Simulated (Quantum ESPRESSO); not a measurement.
# Band extrema and thermoelectric coefficients of CdF2 (invented, CdI2 type), part 4 of 5

Aim: where do the bands of CdF2 (invented, CdI2 type) have their extrema, how heavy are electrons and holes, and what Seebeck coefficient follows?

Quantum ESPRESSO 7.5; DFT PBE, scalar-relativistic, plane waves, GBRV ultrasoft pseudopotentials.

So far, gap on the ground-state mesh (eV): step 2 (a first look on a coarse mesh) 3.17; step 3 (relaxing the structure) 3.25. The relaxed cell has a = 3.547, c = 4.636 Å (conventional setting).

## (5) Bands over the whole zone

A mesh of 18×18×10 points at fixed density shows where the extrema lie and feeds the interpolation.

Contents of nscf.in:

```
&control
  verbosity = 'high'
   calculation = 'nscf'
   prefix = 'x'
   outdir = './tmp'
   pseudo_dir = './pseudo'
/
&system
  nbnd = 22
   ibrav = 0
   nat = 3
   ntyp = 2
   ecutwfc = 45.0
   ecutrho = 270.0
   occupations = 'fixed'
/
&electrons
  diago_full_acc = .true.
  diago_thr_init = 1.0d-9
   conv_thr = 1.0d-12
   mixing_beta = 0.7
   electron_maxstep = 100
/
ATOMIC_SPECIES
 Cd    112.4140  Cd.upf
 F      18.9984  F.upf
CELL_PARAMETERS angstrom
     3.546731474    0.000000000    0.000000000
    -1.773365737    3.071559557    0.000000000
     0.000000000    0.000000000    4.636120192
ATOMIC_POSITIONS crystal
 Cd     0.000000000   0.000000000   0.000000000
 F      0.333333333   0.666666667   0.216182014
 F      0.666666667   0.333333333   0.783817986
K_POINTS automatic
 18 18 10 0 0 0
```

On the command line:

```bash
OMP_NUM_THREADS=1 mpirun -n 4 pw.x -nk 4 -in nscf.in > nscf.out
```

The log of the run:

```text
[banner, memory and clock lines left out]
Program PWSCF v.7.5

     Atomic positions and unit cell read from directory:
     ./tmp/x.save/

     Message from routine setup:
     using ibrav=0 with symmetry is DISCOURAGED, use correct ibrav instead

     G-vector sticks info

     bravais-lattice index     =            0
     lattice parameter (alat)  =       6.7024  a.u.
     unit-cell volume          =     340.8306 (a.u.)^3
     number of atoms/cell      =            3
     number of atomic types    =            2
     number of electrons       =        26.00
     number of Kohn-Sham states=           22
     kinetic-energy cutoff     =      45.0000  Ry
     charge density cutoff     =     270.0000  Ry
     Exchange-correlation=  SLA  PW   PBX  PBC
                           (   1   4   3   4   0   0   0)

     celldm(1)=   6.702351  celldm(2)=   0.000000  celldm(3)=   0.000000
     celldm(4)=   0.000000  celldm(5)=   0.000000  celldm(6)=   0.000000

     crystal axes: (cart. coord. in units of alat)
               a(1) = (   1.000000   0.000000   0.000000 )
               a(2) = (  -0.500000   0.866025   0.000000 )
               a(3) = (   0.000000   0.000000   1.307153 )

     reciprocal axes: (cart. coord. in units 2 pi/alat)
               b(1) = (  1.000000  0.577350 -0.000000 )
               b(2) = (  0.000000  1.154701  0.000000 )
               b(3) = (  0.000000 -0.000000  0.765021 )

     PseudoPot. # 1 for Cd read from file:
     ./pseudo/Cd.upf
     Pseudo is Ultrasoft + core correction, Zval = 12.0
     Using radial grid of  889 points,  6 beta functions with:
                l(1) =   0
                l(2) =   0
                l(3) =   1
                l(4) =   1
                l(5) =   2
                l(6) =   2
     Q(r) pseudized with  6 coefficients,  rinner =    1.000   1.000   1.000
                                                       1.000   1.000

     PseudoPot. # 2 for F  read from file:
     ./pseudo/F.upf
     Pseudo is Ultrasoft, Zval =  7.0
     Using radial grid of  799 points,  4 beta functions with:
                l(1) =   0
                l(2) =   0
                l(3) =   1
                l(4) =   1
     Q(r) pseudized with  8 coefficients,  rinner =    0.950   0.950   0.950

     atomic species   valence    mass     pseudopotential
     Cd               12.00   112.41400     Cd( 1.00)
     F                 7.00    18.99840     F ( 1.00)

     12 Sym. Ops., with inversion, found

   Cartesian axes

     site n.     atom                  positions (alat units)
         1        Cd     tau(   1) = (   0.0000000   0.0000000   0.0000000  )
         2        F      tau(   2) = (  -0.0000000   0.5773503   0.2825829  )
         3        F      tau(   3) = (   0.5000000   0.2886751   1.0245699  )

   Crystallographic axes

     site n.     atom                  positions (cryst. coord.)
         1        Cd     tau(   1) = (  0.0000000  0.0000000  0.0000000  )
         2        F      tau(   2) = (  0.3333333  0.6666667  0.2161820  )
         3        F      tau(   3) = (  0.6666667  0.3333333  0.7838180  )

     number of k points=   330
                       cart. coord. in units 2pi/alat
        k(    1) = (   0.0000000   0.0000000   0.0000000), wk =   0.0006173
        k(    2) = (   0.0000000   0.0000000   0.0765021), wk =   0.0012346
        k(    3) = (   0.0000000   0.0000000   0.1530043), wk =   0.0012346
        k(    4) = (   0.0000000   0.0000000   0.2295064), wk =   0.0012346
        k(    5) = (   0.0000000   0.0000000   0.3060086), wk =   0.0012346
        k(    6) = (   0.0000000   0.0000000  -0.3825107), wk =   0.0006173
        [...]

                       cryst. coord.
        k(    1) = (   0.0000000   0.0000000   0.0000000), wk =   0.0006173
        k(    2) = (   0.0000000   0.0000000   0.1000000), wk =   0.0012346
        k(    3) = (   0.0000000   0.0000000   0.2000000), wk =   0.0012346
        k(    4) = (   0.0000000   0.0000000   0.3000000), wk =   0.0012346
        k(    5) = (   0.0000000   0.0000000   0.4000000), wk =   0.0012346
        k(    6) = (   0.0000000   0.0000000  -0.5000000), wk =   0.0006173
        [...]

     Dense  grid:    25539 G-vectors     FFT dimensions: (  36,  36,  45)

     Smooth grid:    13867 G-vectors     FFT dimensions: (  30,  30,  40)

     Dynamical RAM for                 wfc:       0.58 MB

     Dynamical RAM for     wfc (w. buffer):       0.58 MB

     Dynamical RAM for           str. fact:       0.78 MB

     Dynamical RAM for           local pot:       0.00 MB

     Dynamical RAM for          nlocal pot:       0.90 MB

     Dynamical RAM for                qrad:       2.64 MB

     Dynamical RAM for          rho,v,vnew:       2.50 MB

     Dynamical RAM for           G-vectors:       1.57 MB

     Dynamical RAM for          h,s,v(r/c):       0.09 MB

     Dynamical RAM for          <psi|beta>:       0.01 MB

     Dynamical RAM for                 psi:       1.17 MB

     Dynamical RAM for                hpsi:       1.17 MB

     Dynamical RAM for                spsi:       1.17 MB

     Dynamical RAM for      wfcinit/wfcrot:       1.18 MB

     Dynamical RAM for           addusdens:      18.61 MB

     The potential is recalculated from file :
     ./tmp/x.save/charge-density

     negative rho (up, down):  2.247E-02 0.000E+00
     Starting wfcs are   17 randomized atomic wfcs +    5 random wfcs

     Band Structure Calculation
     Davidson diagonalization with overlap

     Computing kpt #:     1  of    83 on this pool

     Computing kpt #:     2  of    83 on this pool

     Computing kpt #:     3  of    83 on this pool

     Computing kpt #:     4  of    83 on this pool

     Computing kpt #:     5  of    83 on this pool

     Computing kpt #:     6  of    83 on this pool

     Computing kpt #:     7  of    83 on this pool

     Computing kpt #:     8  of    83 on this pool

     Computing kpt #:     9  of    83 on this pool

     Computing kpt #:    10  of    83 on this pool

     Computing kpt #:    11  of    83 on this pool

     Computing kpt #:    12  of    83 on this pool

     Computing kpt #:    13  of    83 on this pool

     Computing kpt #:    14  of    83 on this pool

     Computing kpt #:    15  of    83 on this pool

     Computing kpt #:    16  of    83 on this pool

[...]
Computing kpt #:    76  of    83 on this pool

     Computing kpt #:    77  of    83 on this pool

     Computing kpt #:    78  of    83 on this pool

     Computing kpt #:    79  of    83 on this pool

     Computing kpt #:    80  of    83 on this pool

     Computing kpt #:    81  of    83 on this pool

     Computing kpt #:    82  of    83 on this pool

     Computing kpt #:    83  of    83 on this pool

     ethr =  1.00E-09,  avg # of iterations = 36.5

     End of band structure calculation

          k = 0.0000 0.0000 0.0000 (  1729 PWs)   bands (ev):

   -18.5715 -18.0641  -3.7800  -3.7800  -3.4345  -2.8040  -2.8040   0.0144
     0.4950   0.4950   1.1298   1.6199   1.6199   4.9344  10.8067  14.5291
    16.5025  16.5025  21.1097  21.5426  22.1369  22.1369

          k = 0.0000 0.0000 0.0765 (  1729 PWs)   bands (ev):

   -18.5664 -18.0695  -3.7794  -3.7794  -3.4240  -2.8046  -2.8046   0.0196
     0.4898   0.4898   1.0691   1.6258   1.6258   5.0405  10.5755  14.8096
    16.5174  16.5174  21.0455  21.7079  21.9883  21.9883

          k = 0.0000 0.0000 0.1530 (  1723 PWs)   bands (ev):

   -18.5524 -18.0843  -3.7778  -3.7778  -3.3962  -2.8060  -2.8060   0.0362
     0.4762   0.4762   0.9145   1.6410   1.6410   5.3277  10.0346  15.5018
    16.5578  16.5578  20.9879  21.6516  21.6516  22.0282

          k = 0.0000 0.0000 0.2295 (  1723 PWs)   bands (ev):

   -18.5338 -18.1038  -3.7758  -3.7758  -3.3608  -2.8077  -2.8077   0.0666
     0.4598   0.4598   0.7257   1.6594   1.6594   5.7194   9.4119  16.3802
    16.6110  16.6110  20.9943  21.2994  21.2994  22.3323

     [... levels at further points cut ...]
          k =-0.2778 0.5453-0.3060 (  1733 PWs)   bands (ev):

   -18.2573 -18.2366  -3.2861  -3.2269  -2.8987  -2.8487  -2.7621  -1.1765
    -0.3050  -0.1730   0.1684   1.4411   1.5235   9.4564  11.7421  12.7051
    13.6599  15.4573  16.2433  21.1019  22.6140  23.4089

     highest occupied, lowest unoccupied level (ev):     1.6794    4.9344

     XML data file, pseudopotentials, collected wavefunctions
```

Elapsed: 45 s, on 4 MPI ranks of Arm Neoverse V1, shared host; peak memory 0.08 GiB.

This step gave:

- gap on the band mesh: 3.255 eV

## (6) Bands along a path

Eigenvalues along a path through the zone show the dispersion between the points of the mesh.

A path through the symmetry points, for the eye.

bands.in, as its differences from nscf.in of step 5:

```diff
@@ -2,3 +2,3 @@
   verbosity = 'high'
-   calculation = 'nscf'
+   calculation = 'bands'
    prefix = 'x'
@@ -34,3 +34,12 @@
  F      0.666666667   0.333333333   0.783817986
-K_POINTS automatic
- 18 18 10 0 0 0
+K_POINTS crystal
+ 75
+   0.000000000  0.000000000  0.000000000 1
+   0.062500000  0.000000000  0.000000000 1
+   0.125000000  0.000000000  0.000000000 1
+   0.187500000  0.000000000  0.000000000 1
+   0.250000000  0.000000000  0.000000000 1
+   0.312500000  0.000000000  0.000000000 1
+   0.375000000  0.000000000  0.000000000 1
+   0.437500000  0.000000000  0.000000000 1
+      [... 67 more points cut here ...]
```

On the command line:

```bash
OMP_NUM_THREADS=1 mpirun -n 4 pw.x -nk 4 -in bands.in > bands.out
```

The log of the run:

```text
[banner, memory and clock lines left out]
Program PWSCF v.7.5

     Atomic positions and unit cell read from directory:
     ./tmp/x.save/

     Message from routine setup:
     using ibrav=0 with symmetry is DISCOURAGED, use correct ibrav instead

     G-vector sticks info

     bravais-lattice index     =            0
     lattice parameter (alat)  =       6.7024  a.u.
     unit-cell volume          =     340.8306 (a.u.)^3
     number of atoms/cell      =            3
     number of atomic types    =            2
     number of electrons       =        26.00
     number of Kohn-Sham states=           22
     kinetic-energy cutoff     =      45.0000  Ry
     charge density cutoff     =     270.0000  Ry
     Exchange-correlation=  SLA  PW   PBX  PBC
                           (   1   4   3   4   0   0   0)

     celldm(1)=   6.702351  celldm(2)=   0.000000  celldm(3)=   0.000000
     celldm(4)=   0.000000  celldm(5)=   0.000000  celldm(6)=   0.000000

     crystal axes: (cart. coord. in units of alat)
               a(1) = (   1.000000   0.000000   0.000000 )
               a(2) = (  -0.500000   0.866025   0.000000 )
               a(3) = (   0.000000   0.000000   1.307153 )

     reciprocal axes: (cart. coord. in units 2 pi/alat)
               b(1) = (  1.000000  0.577350 -0.000000 )
               b(2) = (  0.000000  1.154701  0.000000 )
               b(3) = (  0.000000 -0.000000  0.765021 )

     PseudoPot. # 1 for Cd read from file:
     ./pseudo/Cd.upf
     Pseudo is Ultrasoft + core correction, Zval = 12.0
     Using radial grid of  889 points,  6 beta functions with:
                l(1) =   0
                l(2) =   0
                l(3) =   1
                l(4) =   1
                l(5) =   2
                l(6) =   2
     Q(r) pseudized with  6 coefficients,  rinner =    1.000   1.000   1.000
                                                       1.000   1.000

     PseudoPot. # 2 for F  read from file:
     ./pseudo/F.upf
     Pseudo is Ultrasoft, Zval =  7.0
     Using radial grid of  799 points,  4 beta functions with:
                l(1) =   0
                l(2) =   0
                l(3) =   1
                l(4) =   1
     Q(r) pseudized with  8 coefficients,  rinner =    0.950   0.950   0.950

     atomic species   valence    mass     pseudopotential
     Cd               12.00   112.41400     Cd( 1.00)
     F                 7.00    18.99840     F ( 1.00)

     12 Sym. Ops., with inversion, found

   Cartesian axes

     site n.     atom                  positions (alat units)
         1        Cd     tau(   1) = (   0.0000000   0.0000000   0.0000000  )
         2        F      tau(   2) = (  -0.0000000   0.5773503   0.2825829  )
         3        F      tau(   3) = (   0.5000000   0.2886751   1.0245699  )

   Crystallographic axes

     site n.     atom                  positions (cryst. coord.)
         1        Cd     tau(   1) = (  0.0000000  0.0000000  0.0000000  )
         2        F      tau(   2) = (  0.3333333  0.6666667  0.2161820  )
         3        F      tau(   3) = (  0.6666667  0.3333333  0.7838180  )

     number of k points=    75
                       cart. coord. in units 2pi/alat
        k(    1) = (   0.0000000   0.0000000   0.0000000), wk =   0.0266667
        k(    2) = (   0.0625000   0.0360844   0.0000000), wk =   0.0266667
        k(    3) = (   0.1250000   0.0721688   0.0000000), wk =   0.0266667
        k(    4) = (   0.1875000   0.1082532   0.0000000), wk =   0.0266667
        k(    5) = (   0.2500000   0.1443376   0.0000000), wk =   0.0266667
        k(    6) = (   0.3125000   0.1804220   0.0000000), wk =   0.0266667
        [...]

                       cryst. coord.
        k(    1) = (   0.0000000   0.0000000   0.0000000), wk =   0.0266667
        k(    2) = (   0.0625000   0.0000000   0.0000000), wk =   0.0266667
        k(    3) = (   0.1250000   0.0000000   0.0000000), wk =   0.0266667
        k(    4) = (   0.1875000   0.0000000   0.0000000), wk =   0.0266667
        k(    5) = (   0.2500000   0.0000000   0.0000000), wk =   0.0266667
        k(    6) = (   0.3125000  -0.0000000   0.0000000), wk =   0.0266667
        [...]

     Dense  grid:    25539 G-vectors     FFT dimensions: (  36,  36,  45)

     Smooth grid:    13867 G-vectors     FFT dimensions: (  30,  30,  40)

     Dynamical RAM for                 wfc:       0.58 MB

     Dynamical RAM for     wfc (w. buffer):       0.58 MB

     Dynamical RAM for           str. fact:       0.78 MB

     Dynamical RAM for           local pot:       0.00 MB

     Dynamical RAM for          nlocal pot:       0.90 MB

     Dynamical RAM for                qrad:       2.64 MB

     Dynamical RAM for          rho,v,vnew:       2.50 MB

     Dynamical RAM for           G-vectors:       1.57 MB

     Dynamical RAM for          h,s,v(r/c):       0.09 MB

     Dynamical RAM for          <psi|beta>:       0.01 MB

     Dynamical RAM for                 psi:       1.17 MB

     Dynamical RAM for                hpsi:       1.17 MB

     Dynamical RAM for                spsi:       1.17 MB

     Dynamical RAM for      wfcinit/wfcrot:       1.18 MB

     Dynamical RAM for           addusdens:      18.61 MB

     The potential is recalculated from file :
     ./tmp/x.save/charge-density

     negative rho (up, down):  2.247E-02 0.000E+00
     Starting wfcs are   17 randomized atomic wfcs +    5 random wfcs

     Band Structure Calculation
     Davidson diagonalization with overlap

     Computing kpt #:     1  of    19 on this pool

     Computing kpt #:     2  of    19 on this pool

     Computing kpt #:     3  of    19 on this pool

     Computing kpt #:     4  of    19 on this pool

     Computing kpt #:     5  of    19 on this pool

     Computing kpt #:     6  of    19 on this pool

     Computing kpt #:     7  of    19 on this pool

     Computing kpt #:     8  of    19 on this pool

     Computing kpt #:     9  of    19 on this pool

     Computing kpt #:    10  of    19 on this pool

     Computing kpt #:    11  of    19 on this pool

     Computing kpt #:    12  of    19 on this pool

     Computing kpt #:    13  of    19 on this pool

     Computing kpt #:    14  of    19 on this pool

     Computing kpt #:    15  of    19 on this pool

     Computing kpt #:    16  of    19 on this pool

     Computing kpt #:    17  of    19 on this pool

     Computing kpt #:    18  of    19 on this pool

     Computing kpt #:    19  of    19 on this pool

     ethr =  1.00E-09,  avg # of iterations = 35.4

     End of band structure calculation

          k = 0.0000 0.0000 0.0000 (  1729 PWs)   bands (ev):

   -18.5715 -18.0641  -3.7800  -3.7800  -3.4345  -2.8040  -2.8040   0.0144
     0.4950   0.4950   1.1298   1.6199   1.6199   4.9344  10.8067  14.5291
    16.5025  16.5025  21.1097  21.5426  22.1369  22.1369

          k = 0.0625 0.0361 0.0000 (  1733 PWs)   bands (ev):

   -18.5631 -18.0680  -3.7617  -3.7556  -3.4168  -2.8165  -2.8097  -0.0432
     0.4654   0.4792   1.1295   1.5802   1.6141   5.0641  10.9046  14.5201
    16.1747  16.5162  20.6634  21.4566  22.2027  23.0883

          k = 0.1250 0.0722 0.0000 (  1729 PWs)   bands (ev):

   -18.5389 -18.0792  -3.7100  -3.6851  -3.3660  -2.8519  -2.8231  -0.2015
     0.3962   0.4275   1.1152   1.4748   1.6024   5.4261  11.1861  14.4386
    15.5000  16.5525  19.6315  21.8663  22.3927  23.1848

          k = 0.1875 0.1083 0.0000 (  1721 PWs)   bands (ev):

   -18.5016 -18.0969  -3.6347  -3.5789  -3.2874  -2.9029  -2.8345  -0.4100
     0.3023   0.3322   1.0343   1.3715   1.5968   5.9585  11.6182  14.0087
    15.0753  16.5989  18.6886  21.0914  22.4331  22.8534

     [... levels at further points cut ...]
          k = 0.3333 0.5774 0.0000 (  1773 PWs)   bands (ev):

   -18.2472 -18.2472  -3.2243  -3.2243  -2.8542  -2.8542  -2.8300  -1.3960
     0.0076   0.0076   0.2676   1.2266   1.2266   9.2346  12.4476  12.4476
    14.5199  15.9628  17.7632  17.7632  20.3097  20.3097

     XML data file, pseudopotentials, collected wavefunctions
```

Wall time 11 s (4 MPI ranks); peak memory 0.09 GiB; 43 s of CPU time.

The electronic bands at the labelled points (eV, zero at the Fermi or highest occupied level of the dense run; v1 is the highest filled band, c1 the lowest empty one):

```tsv
point	v4	v3	v2	v1	c1	c2
Γ	-1.18	-0.55	-0.06	-0.06	3.25	9.13
halfway	-1.49	-0.82	-0.34	-0.07	4.92	10.47
M	-1.99	-1.24	-0.33	0.00	7.17	9.03
halfway	-1.78	-1.24	-0.38	-0.26	7.33	9.55
K	-1.67	-1.41	-0.45	-0.45	7.55	10.77
halfway	-1.53	-0.79	-0.30	-0.28	5.35	10.86
Γ	-1.18	-0.55	-0.06	-0.06	3.25	9.13
halfway	-1.21	-0.86	-0.03	-0.03	3.84	8.04
A	-1.24	-1.19	0.00	0.00	4.59	6.98
halfway	-1.41	-0.83	-0.53	-0.11	5.79	8.03
L	-1.87	-0.92	-0.36	-0.10	7.43	9.14
halfway	-1.85	-1.19	-0.28	-0.12	7.63	9.55
H	-1.90	-1.65	-0.17	-0.17	7.89	9.97
halfway	-1.35	-0.86	-0.64	-0.10	6.13	8.34
A	-1.24	-1.19	0.00	0.00	4.59	6.98
jump to L	-1.87	-0.92	-0.36	-0.10	7.43	9.14
halfway	-1.93	-1.09	-0.32	-0.05	7.27	9.27
M	-1.99	-1.24	-0.33	0.00	7.17	9.03
jump to H	-1.90	-1.65	-0.17	-0.17	7.89	9.97
halfway	-1.80	-1.52	-0.30	-0.30	7.69	10.96
K	-1.67	-1.41	-0.45	-0.45	7.55	10.77
```

On this path the gap is indirect, 3.25 eV, with the valence top at A and the conduction bottom at Γ. The least direct gap is 3.31 eV.

[end of part 4 of 5]

[Launcher and loader lines and one remark on files are left out of these logs.]

[Logs are printed without paths, hosts, clocks, repeated set-up lines and the standing remarks that a program may print on its own settings, such as how far it seeks lower states.]

[Hosts, paths, dates, database ids (printed as entryN), source tags and the programs' standing remarks are cut or masked in the printed files.]
